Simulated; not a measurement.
Entries from a set of simulations; values are calculated unless marked as measured.

```cif
data_cs2os
_symmetry_space_group_name_H-M 'P6_3/mmc'
_symmetry_Int_Tables_number 194
_cell_length_a 5.9164
_cell_length_b 5.9164
_cell_length_c 7.9755
_cell_angle_alpha 90.000
_cell_angle_beta 90.000
_cell_angle_gamma 120.000
_cell_volume 241.77
loop_
_atom_site_label
_atom_site_type_symbol
_atom_site_symmetry_multiplicity
_atom_site_Wyckoff_symbol
_atom_site_fract_x
_atom_site_fract_y
_atom_site_fract_z
_atom_site_occupancy
Os1 Os 2 c 0.33333 0.66667 0.25000 1
Cs1 Cs 2 a 0.00000 0.00000 0.50000 1
Cs2 Cs 2 d 0.33333 0.66667 0.75000 1
_calc_subject 'Cs2Os, from a guessed structure to a relaxed one'
_calc_method 'DFT, PBE, plane-wave PAW, files of the set soft_1, scalar-relativistic, no spin, cell and ions relaxed at zero pressure; PAW set soft_1 (and 1 further level or step)'
_calc_program 'unnamed code'
_calc_settings_of_one_run 'cutoff 420 eV, 5×5×4 k-mesh, Fermi-Dirac occupations, smearing width 0.05 eV, PAW set soft 1'
_calc_cost '2 runs, 21 s in all on 4 threads of Arm Neoverse V1, shared host (the runs of this entry)'
_calc_notes 'Bands cross the Fermi level, so it is a metal or semimetal at this level. Spin-orbit coupling is left out, which can matter for elements this heavy. The runs have no spin, and magnetism wasn’t tested.'
_calc_space_group_relaxed 'P6_3/mmc'
_calc_conventional_cell 'a = 5.916, b = 5.916, c = 7.976 Å; α = 90.0°, β = 90.0°, γ = 120.0°'
_calc_volume_per_atom '40.30 Å³ (guess 38.78)'
```

[Logs are printed without paths, hosts, clocks, repeated set-up lines and the standing remarks that a program may print on its own settings, such as how far it seeks lower states.]

[Hosts, paths, dates, database ids (printed as entryN), source tags and the programs' standing remarks are cut or masked in the printed files.]
